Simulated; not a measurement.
# Calculated records

```xyz
2
Lattice="0.000 3.274 3.035 1.548 0.000 3.035 1.548 3.274 0.000" Properties=species:S:1:pos:R:3 pbc="T T T" subject="AsC, from a guessed structure to a relaxed one" method="DFT, PBEsol, plane-wave PAW, files of the set soft_1, scalar-relativistic, no spin, cell and ions relaxed at zero pressure; PAW set soft_1" program="unnamed code" settings="cutoff 420 eV, 10×10×10 k-mesh, Fermi-Dirac occupations, smearing width 0.05 eV, PAW set soft 1" cost="1 run, 33 s in all on 4 threads of Arm Neoverse V2, shared host (the runs of this entry)" space_group_relaxed="Fmm2" conventional_cell="a = 3.096, b = 6.547, c = 6.070 Å; α = 90.0°, β = 90.0°, γ = 90.0°" volume_per_atom="15.38 Å³ (guess 17.58)"
As    1.548    3.274    4.113
C     1.548    3.274   -0.023
```

[Logs are printed without paths, hosts, clocks, repeated set-up lines and the standing remarks that a program may print on its own settings, such as how far it seeks lower states.]

[Hosts, paths, dates, database ids (printed as entryN), source tags and the programs' standing remarks are cut or masked in the printed files.]
